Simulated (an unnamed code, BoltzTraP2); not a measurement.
**Carriers in KMgI3 (invented, perovskite type)**

Aim: where do the bands of KMgI3 (invented, perovskite type) have their extrema, how heavy are electrons and holes, and what Seebeck coefficient follows?

Method: DFT PBE, scalar-relativistic, plane waves, PAW, in the unnamed code.

### 1. The structure

Symmetry: Pm-3m, No. 221, cubic system. Conventional cell: a = 5.840 Å, b = 5.840 Å, c = 5.840 Å, α = 90.00°, β = 90.00°, γ = 90.00°. Nearest to K lie 12 I at 4.13 Å. Mg has 6 I at 2.92 Å nearest. Nearest to I lie 2 Mg at 2.92 Å and 4 K at 4.13 Å. Farther neighbours and most contacts between anions are not listed.

### 2. A first look on a coarse mesh

A coarse mesh with broad smearing shows cheaply whether there is a gap and how far the cell is from rest. The later settings follow from it.

input.yaml reads:

```yaml
crystal:
  lattice:
    - [5.84, 0.0, 0.0]
    - [0.0, 5.84, 0.0]
    - [0.0, 0.0, 5.84]
  atoms:
    - { symbol: K, position: [0.0, 0.0, 0.0] }
    - { symbol: Mg, position: [0.5, 0.5, 0.5] }
    - { symbol: I, position: [0.5, 0.5, 0.0] }
    - { symbol: I, position: [0.5, 0.0, 0.5] }
    - { symbol: I, position: [0.0, 0.5, 0.5] }
kpoints:
  mp_grid: { grid: [4, 4, 4] }
hamiltonian:
  xc: pbe
scf:
  occupations: { method: gaussian, width: 0.1 }
output:
  forces: true
  stress: true
  eigenvalues: true
```

The run is started by

```bash
> dft run input.yaml --threads 4 --pin off --max-ram 9216MiB --backend cpu --events-out ev --progress --plain --runs-dir out
```

Numbers of over 12 decimals in the logs are rounded to 6 here.

Log:

```text
Engine: dft, x86_64-unknown-linux-gnu
Pseudopotentials: kind: paw
Pseudopotential: K, paw, valence charge 9, recommended cutoff 420 eV (normal), K.paw
Pseudopotential: Mg, paw, valence charge 10, recommended cutoff 420 eV (normal), Mg.paw
Pseudopotential: I, paw, valence charge 17, recommended cutoff 420 eV (normal), I.paw
Functional definition: PBE
  parameter kappa = 0.804
  parameter beta = 0.066725
  exchange = pbe_x(kappa = kappa, mu = beta*pi^2/3)
  correlation = pbe_c(beta = beta)
Crystal: 5 atoms, lattice volume = 199.177 Å³
Basis set: ecut = 420 eV, 3887 PW (Γ), exchange–correlation on 80×80×80 points (8 copies of the dense FFT grid, shifted against one another)
Bands: 42, of which v1, the nominal top of the filled ones, is band 35 counted from 1 (34 counted from 0)
Symmetry: 48 space group operations
Space group: Pm-3m (ITA 221), of the structure as read, at distance tolerance 5.8e-5 Å
k-points: 10 of 64
Non-local potential: K, projectors of the file, l = 0: 3, l = 1: 2, l = 2: 2
Non-local potential: Mg, projectors of the file, l = 0: 3, l = 1: 2, l = 2: 1
Non-local potential: I, projectors of the file, l = 0: 2, l = 1: 2, l = 2: 2, l = 3: 2
PAW form: soft (Blöchl's): semilocal exchange-correlation on the pseudo side does not see the compensation charge
PAW one-centre angular grid: K, 110 points (default); XC on 64 Gauss nodes
PAW one-centre angular grid: Mg, 110 points (default); XC on 64 Gauss nodes
PAW one-centre angular grid: I, 590 points (default); XC on 64 Gauss nodes
Initial density: superposition of atomic densities (neutral atoms: chi_scale 0, normalization atom), corrected by the library's trained network
Initial wavefunctions: pseudopotential atomic-orbital guess
Functional: x = pbe(κ = 0.804, μ = 0.219515), c = pbe(β = 0.066725)
SCF iter   1: F=—  HF=-26006.009341 eV  |F-HF|=—  |Δ(HF+E_count)|=         —  Δρ=8.18e-4  dr2=2.42e-3  ethr=1.77e-3  ⟨swp⟩=12.2  Hψ=2108  notcnv=0  defer=1
preconditioner: auto → Resta (q_TF=auto, 2.292 Å⁻¹)  ε∞=2.6  [insulator: Δε(μ)=1.172 eV  Ē_g=11.296 eV  σ=0.100 eV  W_gap=1.00  n_scr=32 (ndim 8)  ℏωp=14.4 eV  f_vac=0.154  D(μ)=0.00/eV (n_scr^D=0)  ε∞_Penn≈2.6]
SCF iter   2: F=—  HF=-26006.009202 eV  |F-HF|=—  |Δ(HF+E_count)|=   1.39e-4  Δρ=4.90e-4  dr2=1.06e-3  ethr=3.45e-6  ⟨swp⟩=2.4  Hψ=731  notcnv=0  defer=1
SCF iter   3: F=—  HF=-26006.009390 eV  |F-HF|=—  |Δ(HF+E_count)|=   1.89e-4  Δρ=2.19e-4  dr2=1.62e-4  ethr=1.52e-6  ⟨swp⟩=3.1  Hψ=753  notcnv=0
automatic band count: iteration 3 solves 40 bands in place of 42: the levels show a gap, and the empty bands left out lie too high to hold charge; the band table lists the bands solved (type scf.n_extra_bands for more)
SCF iter   4: F=—  HF=-26006.009317 eV  |F-HF|=—  |Δ(HF+E_count)|=   7.29e-5  Δρ=7.64e-5  dr2=1.61e-5  ethr=2.32e-7  ⟨swp⟩=2.0  Hψ=732  notcnv=0
SCF iter   5: F=—  HF=-26006.009436 eV  |F-HF|=—  |Δ(HF+E_count)|=   1.18e-4  Δρ=1.54e-5  dr2=8.32e-7  ethr=2.30e-8  ⟨swp⟩=2.0  Hψ=577  notcnv=0
SCF iter   6: F=-26006.009436 eV  HF=-26006.009436 eV  |F-HF|=5.96e-9  |Δ(HF+E_count)|=   4.04e-7  Δρ=4.30e-6  dr2=5.29e-8  ethr=1.43e-10  ⟨swp⟩=9.8  Hψ=2068  notcnv=0
SCF 1 converged in 6 iterations: F = -26006.009436 eV  dr2 = 5.29e-8
  greatest PAW one-centre occupation: 1.000 electrons in one spin orbital (limit 2), on the Mg atom at site 1 (counted from 0), in its partial waves of l = 0
SCF converged after 6 iterations
Free energy (F): -26006.009436 eV
Harris-Foulkes:  -26006.009436 eV  (|F-HF|=5.96e-9)
Internal energy: -26006.009436 eV  (E = F + TS)
E sigma→0 (E₀):  -26006.009436 eV
Fermi energy:    4.484772 eV
--- Per-component energies (eV) ---
  E_band       = -1684.027354
  E_kinetic    = 895.602913
  E_local      = -9074.474326  (includes V_loc(G=0)·N_el)
  E_nonlocal   = -163.008704
  E_hartree    = 4278.569719
  E_xc         = -547.960651
  E_vxc        = -587.593520  (∫ρ·V_xc dr)
  E_paw        = -15525.730981  (= ΣΔE_a)
  E_vpaw       = -1311.700008  (= ΣTr[D̂ρ^β])
  E_aug_tail   = -0.000042  (compensation charges beyond the density's cutoff)
  E_ewald      = -5869.007363
  E_smearing   = -0.000000  (= −TS)
  E_closure    = -0.000000  (closes the sum)
  Σ components = -26006.009436   (vs F -26006.009436, Δ=0.00e0)
--- Forces (eV/Å), atoms counted from 1 ---
  atom   1  K     -0.00000000     0.00000000    -0.00000000
  atom   2  Mg     0.00000000    -0.00000000     0.00000000
  atom   3  I      0.00000000    -0.00000000     0.00000000
  atom   4  I      0.00000000    -0.00000000     0.00000000
  atom   5  I      0.00000000    -0.00000000    -0.00000000
  max |Σ_I F_I| component: 2.51e-28 eV/Å
--- Stress (GPa, compression-positive) ---
        0.141973      -0.000000       0.000000
       -0.000000       0.141973       0.000000
        0.000000       0.000000       0.141973
  P = ⅓ Tr σ = 0.1420 GPa (1.420 kbar)
--- Band table (eV; the first three rows and the last of 10) ---
  k-point 0: bands = [... 31 lower, 3.0534, 3.3819, 3.3819, 3.3819, 5.0802, 7.2347, 8.9337, 8.9337, ... 1 higher]
  k-point 1: bands = [... 31 lower, 2.8683, 2.9313, 3.2779, 3.2779, 6.0031, 7.9177, 9.1823, 9.2314, ... 1 higher]
  k-point 2: bands = [... 31 lower, 2.6112, 2.8188, 3.2369, 3.2369, 7.2562, 8.7028, 8.9588, 9.6618, ... 1 higher]
  k-point 9: bands = [... 31 lower, 2.8853, 3.8763, 3.8763, 3.8763, 7.6620, 8.2536, 8.2536, 8.2536, ... 1 higher]
```

It took 0.56 s on 4 threads of AMD EPYC 9R45, shared host; peak memory 0.58 GiB; 1.8 s of CPU time.

This step gave:

```yaml
free_energy: -26006.0094 eV
pressure: 0.1420 GPa
energy_per_atom: -5201.2019 eV
volume_per_atom: 39.84 Å³
vbm_k: -0.5, -0.5, -0.5
cbm_k: 0, 0, 0
gap_on_the_ground_state_mesh: 1.204 eV
direct_gap_on_the_ground_state_mesh: 1.698 eV
```

The cell starts near rest (0.1 GPa), and the mesh shows a gap of 1.20 eV.

### 3. Relaxing the structure

Band edges move by tens of meV for each per cent of volume, so cell and ions are relaxed before anything is read from the bands.

input.yaml, the sections that differ from step 2:

```yaml
kpoints:
  mp_grid: { grid: [6, 6, 6] }
scf:
  occupations: { method: gaussian, width: 0.02 }
relax:
  adjacent_minimum: "off"
  f_tol: 0.005
  max_steps: 80
  cell: { stress_tol: 0.05 }
# crystal, hamiltonian, output: as in step 2
```

Log:

```text
[...]
Crystal: 5 atoms, lattice volume = 199.177 Å³
Basis set: ecut = 420 eV, 3887 PW (Γ), exchange–correlation on 80×80×80 points (8 copies of the dense FFT grid, shifted against one another)
Bands: 42, of which v1, the nominal top of the filled ones, is band 35 counted from 1 (34 counted from 0)
Symmetry: 48 space group operations
[...]
k-points: 20 of 216
[...]
SCF iter   1: F=—  HF=-26006.010453 eV  |F-HF|=—  |Δ(HF+E_count)|=         —  Δρ=8.22e-4  dr2=2.35e-3  ethr=1.77e-3  ⟨swp⟩=12.0  Hψ=4328  notcnv=0
[...]
SCF iter   6: F=-26006.010159 eV  HF=-26006.010159 eV  |F-HF|=9.04e-9  |Δ(HF+E_count)|=   6.22e-7  Δρ=5.41e-6  dr2=6.48e-8  ethr=1.43e-10  ⟨swp⟩=11.0  Hψ=4196  notcnv=0
SCF 1 converged in 6 iterations: F = -26006.010159 eV  dr2 = 6.48e-8
[...]
relax step   1: F+E_penalty+E_count = -26006.01015935 eV  Δ(F+E_penalty+E_count) = +0.000e0 eV  max|allowed force component| = 3.291e-28 eV/Å  Δτ_max = 0.0000 Å  P = +0.142 GPa  Ω = 199.177 Å³  (6 SCF iters, dr2 threshold 1.00e-7 eV, accepted)
Crystal: 5 atoms, lattice volume = 199.927 Å³
[...]
iter 1 solved again at ethr=6.37e-8 eV; its pass at ethr=3.10e-3 eV (dr2=4.46e-5 eV) is discarded
[...]
SCF iter   5: F=-26006.010604 eV  HF=-26006.010604 eV  |F-HF|=2.01e-9  |Δ(HF+E_count)|=  6.29e-10  Δρ=8.49e-7  dr2=1.47e-9  ethr=7.16e-11  ⟨swp⟩=4.2  Hψ=2668  notcnv=0
SCF 2 converged in 5 iterations: F = -26006.010604 eV  dr2 = 1.47e-9
relax step   2: F+E_penalty+E_count = -26006.01060371 eV  Δ(F+E_penalty+E_count) = -4.444e-4 eV  max|allowed force component| = 2.440e-29 eV/Å  Δτ_max = 0.0000 Å  P = +0.069 GPa  Ω = 199.927 Å³  energy of the carried Pulay correction = -4.745e-5 eV  (5 SCF iters, dr2 threshold 5.01e-8 eV, accepted)
Crystal: 5 atoms, lattice volume = 200.642 Å³
[...]
SCF iter   5: F=-26006.010714 eV  HF=-26006.010714 eV  |F-HF|=2.19e-9  |Δ(HF+E_count)|=   2.08e-9  Δρ=8.28e-7  dr2=1.40e-9  ethr=1.69e-11  ⟨swp⟩=7.5  Hψ=3454  notcnv=0
SCF 3 converged in 5 iterations: F = -26006.010714 eV  dr2 = 1.40e-9
relax step   3: F+E_penalty+E_count = -26006.01071382 eV  Δ(F+E_penalty+E_count) = -1.101e-4 eV  max|allowed force component| = 9.616e-29 eV/Å  Δτ_max = 0.0000 Å  P = +0.001 GPa  Ω = 200.642 Å³  energy of the carried Pulay correction = -9.254e-5 eV  (5 SCF iters, dr2 threshold 1.19e-8 eV, accepted)
[...]
SCF iter   6: F=-26006.010804 eV  HF=-26006.010804 eV  |F-HF|=4.37e-11  |Δ(HF+E_count)|=  6.58e-10  Δρ=7.10e-8  dr2=2.70e-11  ethr=1.00e-12  ⟨swp⟩=4.3  Hψ=3362  notcnv=0
SCF 4 converged in 6 iterations: F = -26006.010804 eV  dr2 = 2.70e-11
relax step   4: F+E_penalty+E_count = -26006.01080412 eV  Δ(F+E_penalty+E_count) = -9.030e-5 eV  max|allowed force component| = 8.567e-29 eV/Å  Δτ_max = 0.0000 Å  P = +0.001 GPa  Ω = 200.642 Å³  stress off target by 6.61e-4 GPa  SCF on the basis re-selected at this cell (its energy is not comparable with the rows above)  (6 SCF iters)
basis re-selected at this cell: Δ(F+E_penalty+E_count) = -9.030e-5 eV, ΔP = -0.000 GPa vs the last step (what re-selecting the basis moved, of the pressure what is left beyond the Pulay correction that the steps carried, after the strain that the cell walked since its last selection, with what the two solves' SCF thresholds leave and, on support functions, any second-order correction that the steps lacked; it is no m [...]
SCF converged after 6 iterations
Free energy (F): -26006.010804 eV
[...]
Internal energy: -26006.010804 eV  (E = F + TS)
E sigma→0 (E₀):  -26006.010804 eV
Fermi energy:    4.398467 eV
[...]
--- Stress (GPa, compression-positive) ---
        0.000661      -0.000000       0.000000
       -0.000000       0.000661      -0.000000
        0.000000      -0.000000       0.000661
  P = ⅓ Tr σ = 0.0007 GPa (0.007 kbar)
--- Band table (eV; the first three rows and the last of 20) ---
  k-point 0: bands = [... 31 lower, 2.9903, 3.3122, 3.3122, 3.3122, 4.9946, 7.1572, 8.8730, 8.8730, ... 3 higher]
  k-point 1: bands = [... 31 lower, 2.9291, 2.9437, 3.2490, 3.2490, 5.4667, 7.4839, 8.9999, 9.0536, ... 3 higher]
  k-point 2: bands = [... 31 lower, 2.6878, 2.8143, 3.1862, 3.1862, 6.4256, 8.2217, 9.1546, 9.3302, ... 3 higher]
  k-point 19: bands = [... 31 lower, 2.8182, 3.8020, 3.8020, 3.8020, 7.5972, 8.1740, 8.1740, 8.1740, ... 3 higher]
--- Relaxed structure (3 steps of the walk, 3 accepted, 1 SCFs on fresh bases) ---
  F+E_penalty+E_count = -26006.01080412 eV   max|allowed force component| = 8.567e-29 eV/Å   (the final SCF, on the basis selected at the relaxed cell)
  cell:  # Å, volume = 200.6416 Å³
    - [5.854282, 0, 0]
    - [0, 5.854282, 0.0]
    - [0, 0.0, 5.854282]
  atoms:
    - { symbol: K, position: [0, 0, 0] }
    - { symbol: Mg, position: [0.500000, 0.500000, 0.500000] }
    - { symbol: I, position: [0.500000, 0.500000, 0] }
    - { symbol: I, position: [0.500000, 0, 0.500000] }
    - { symbol: I, position: [0, 0.500000, 0.500000] }
```

It took 3.7 s on 4 threads; peak memory 0.66 GiB.

Step by step:

| step | energy less that of the first step (eV) | largest force component (eV/Å) | pressure (GPa) | volume (Å³) |
| --- | --- | --- | --- | --- |
| 1 | 0.0000 | 0.0000 | 0.14 | 199.18 |
| 2 | -0.0004 | 0.0000 | 0.07 | 199.93 |
| 3 | -0.0006 | 0.0000 | 0.00 | 200.64 |
| 4* | -0.0006 | 0.0000 | 0.00 | 200.64 |

Relaxation steps marked * repeat the geometry before them on a plane-wave basis chosen anew for their cell, so energy and pressure can jump there.

Forces are held to the 48 operations that the run works with; a distortion that breaks them can't arise in this run.

| conventional cell, symmetrised | before | after | change |
| --- | --- | --- | --- |
| a (Å) | 5.840 | 5.854 | +0.2 % |
| b (Å) | 5.840 | 5.854 | +0.2 % |
| c (Å) | 5.840 | 5.854 | +0.2 % |
| volume (Å³/atom) | 39.84 | 40.13 | +0.7 % |

This step gave:

```yaml
free_energy: -26006.0108 eV
pressure: 6.61e-4 GPa
energy_per_atom: -5201.2022 eV
volume_per_atom: 40.13 Å³
gap_on_the_ground_state_mesh: 1.193 eV
direct_gap_on_the_ground_state_mesh: 1.682 eV
```

### 4. Tight relaxation

The runs that follow take small differences, which need a base closer to rest than an ordinary relaxation gives.

input.yaml reads:

```yaml
crystal:
  lattice:
    - [5.8542823925, 0.0, 0.0]
    - [0.0, 5.8542823925, 0.0]
    - [0.0, 0.0, 5.8542823925]
  atoms:
    - { symbol: K, position: [0.0, 0.0, 0.0] }
    - { symbol: Mg, position: [0.5, 0.5, 0.5] }
    - { symbol: I, position: [0.5, 0.5, 0.0] }
    - { symbol: I, position: [0.5, 0.0, 0.5] }
    - { symbol: I, position: [0.0, 0.5, 0.5] }
kpoints:
  mp_grid: { grid: [6, 6, 6] }
hamiltonian:
  xc: pbe
scf:
  occupations: { method: fixed }
output:
  forces: true
  stress: true
  eigenvalues: true
relax:
  adjacent_minimum: "off"
  f_tol: 0.001
  max_steps: 60
  cell: { stress_tol: 0.01 }
```

Log:

```text
[...]
Crystal: 5 atoms, lattice volume = 200.642 Å³
Basis set: ecut = 420 eV, 3887 PW (Γ), exchange–correlation on 80×80×80 points (8 copies of the dense FFT grid, shifted against one another)
Bands: 42, of which v1, the nominal top of the filled ones, is band 35 counted from 1 (34 counted from 0)
Symmetry: 48 space group operations
[...]
k-points: 20 of 216
[...]
--- Relaxed structure (1 steps of the walk, 1 accepted, 1 SCFs on fresh bases) ---
[...]
cell:  # Å, volume = 200.6416 Å³
    - [5.8542823925, 0.0, 0.0]
    - [0.0, 5.8542823925, 0.0]
    - [0.0, 0.0, 5.8542823925]
  atoms:
    - { symbol: K, position: [0.0, 0.0, 0.0] }
    - { symbol: Mg, position: [0.5, 0.5, 0.5] }
    - { symbol: I, position: [0.5, 0.5, 0.0] }
    - { symbol: I, position: [0.5, 0.0, 0.5] }
    - { symbol: I, position: [0.0, 0.5, 0.5] }
[key lines of the parts left out:]
SCF converged after 7 iterations
Free energy (F): -26006.010804 eV
Fermi energy:    3.801949 eV
P = ⅓ Tr σ = 0.0007 GPa (0.007 kbar)
```

Run time: 2 s. Hardware: 4 threads; peak memory 0.65 GiB.

Little changed from the start: no atom moved by 0.005 Å and no cell edge by 0.1 %.

### 5. Band mesh and path

A mesh of 8×8×8 points at fixed density shows where the extrema lie and feeds the interpolation.

input.yaml, the sections that differ from step 4:

```yaml
kpoints:
  mp_grid: { grid: [6, 6, 6] }
  band_path:
    path:
      - [[0.0, 0.0, 0.0], [0.0, 0.5, 0.0], [0.5, 0.5, 0.0], [0.0, 0.0, 0.0], [0.5, 0.5, 0.5], [0.0, 0.5, 0.0]]
      - [[0.5, 0.5, 0.5], [0.5, 0.5, 0.0]]
    npoints: 8
scf:
  occupations: { method: gaussian, width: 0.01 }
  n_extra_bands: 11
output:
  eigenvalues: true
  boltztrap: { nscf_kmesh: [8, 8, 8] }
checkpoint:
  read: start.run
  write: ck
  compress: false
  write_wavefunctions: false
  write_every: 100000
# crystal, hamiltonian: as in step 4
# relax: removed
```

Log:

```text
Warning: checkpoint.read: basis.xc_grid differs: saved 2, current 1 (points along each axis for each point of the dense box; where the key is left out runs that use forces, runs that use the stress, dielectric runs by a finite field, finite-displacement phonons, runs of phonons.displacement_patterns under a GGA or a meta-GGA, phonons by method: dfpt, dielectric runs by the response, runs on support functions, runs on [...]
[...]
Crystal: 5 atoms, lattice volume = 200.642 Å³
Basis set: ecut = 420 eV, 3887 PW (Γ)
Bands: 46, of which v1, the nominal top of the filled ones, is band 35 counted from 1 (34 counted from 0)
Symmetry: 48 space group operations
[...]
k-points: 20 of 216
[...]
SCF iter   3: F=-26006.010713 eV  HF=-26006.010713 eV  |F-HF|=1.05e-9  |Δ(HF+E_count)|=   6.02e-9  Δρ=6.75e-7  dr2=5.12e-10  ethr=4.18e-12  ⟨swp⟩=1.0  Hψ=2605  notcnv=0
SCF 1 converged in 3 iterations: F = -26006.010713 eV  dr2 = 5.12e-10
[...]
NSCF: frozen V_eff on 50 k-points
[...]
SCF converged after 3 iterations
Free energy (F): -26006.010713 eV
[...]
Internal energy: -26006.010713 eV  (E = F + TS)
E sigma→0 (E₀):  -26006.010713 eV
Fermi energy:    4.398360 eV
[...]
--- Band table (eV; the first three rows and the last of 20) ---
  k-point 0: bands = [... 31 lower, 2.9903, 3.3123, 3.3123, 3.3123, 4.9947, 7.1572, 8.8731, 8.8731, ... 7 higher]
  k-point 1: bands = [... 31 lower, 2.9292, 2.9437, 3.2490, 3.2490, 5.4667, 7.4839, 8.9999, 9.0536, ... 7 higher]
  k-point 2: bands = [... 31 lower, 2.6878, 2.8144, 3.1862, 3.1862, 6.4256, 8.2216, 9.1547, 9.3302, ... 7 higher]
  k-point 19: bands = [... 31 lower, 2.8183, 3.8020, 3.8020, 3.8020, 7.5971, 8.1740, 8.1740, 8.1740, ... 7 higher]
```

The job ended after 2.5 s (4 threads; peak memory 0.63 GiB).

Numbers from this step:

| Quantity | Value |
| --- | --- |
| free energy | -26006.0107 eV |
| energy per atom | -5201.2021 eV |

The electronic bands at the labelled points (eV, zero at the Fermi level of the run; v1 is the highest filled band, c1 the lowest empty one):

| point | v4 | v3 | v2 | v1 | c1 | c2 | c3 | c4 |
| --- | --- | --- | --- | --- | --- | --- | --- | --- |
| Γ | -1.41 | -1.09 | -1.09 | -1.09 | 0.60 | 2.76 | 4.47 | 4.47 |
| halfway | -1.59 | -1.53 | -1.19 | -1.19 | 1.52 | 3.43 | 4.72 | 4.77 |
| X | -1.84 | -1.64 | -1.23 | -1.23 | 2.76 | 4.23 | 4.48 | 5.20 |
| halfway | -1.85 | -1.52 | -1.39 | -0.99 | 3.17 | 4.44 | 5.08 | 5.19 |
| M | -1.85 | -1.85 | -1.59 | -0.62 | 4.36 | 4.52 | 4.52 | 4.74 |
| halfway | -1.65 | -1.42 | -1.39 | -1.02 | 2.08 | 3.93 | 5.09 | 5.17 |
| Γ | -1.41 | -1.09 | -1.09 | -1.09 | 0.60 | 2.76 | 4.47 | 4.47 |
| halfway | -2.13 | -1.04 | -1.01 | -1.01 | 2.42 | 4.04 | 4.90 | 5.20 |
| R | -1.58 | -0.60 | -0.60 | -0.60 | 3.20 | 3.78 | 3.78 | 3.78 |
| halfway | -1.83 | -1.14 | -1.02 | -0.91 | 3.35 | 4.05 | 4.59 | 4.99 |
| X | -1.84 | -1.64 | -1.23 | -1.23 | 2.76 | 4.23 | 4.48 | 5.20 |
| jump to R | -1.58 | -0.60 | -0.60 | -0.60 | 3.20 | 3.78 | 3.78 | 3.78 |
| halfway | -1.59 | -1.03 | -1.03 | -0.61 | 3.70 | 4.18 | 4.18 | 4.25 |
| M | -1.85 | -1.85 | -1.59 | -0.62 | 4.36 | 4.52 | 4.52 | 4.74 |

The path shows an indirect gap of 1.19 eV (valence top at R, conduction bottom at Γ). The least direct gap is 1.68 eV.

[end of part 1 of 2]

[Launcher and loader lines and one remark on files are left out of these logs.]

[Logs are printed without paths, hosts, clocks, repeated set-up lines and the standing remarks that a program may print on its own settings, such as how far it seeks lower states.]

[Hosts, paths, dates, database ids (printed as entryN), source tags and the programs' standing remarks are cut or masked in the printed files.]
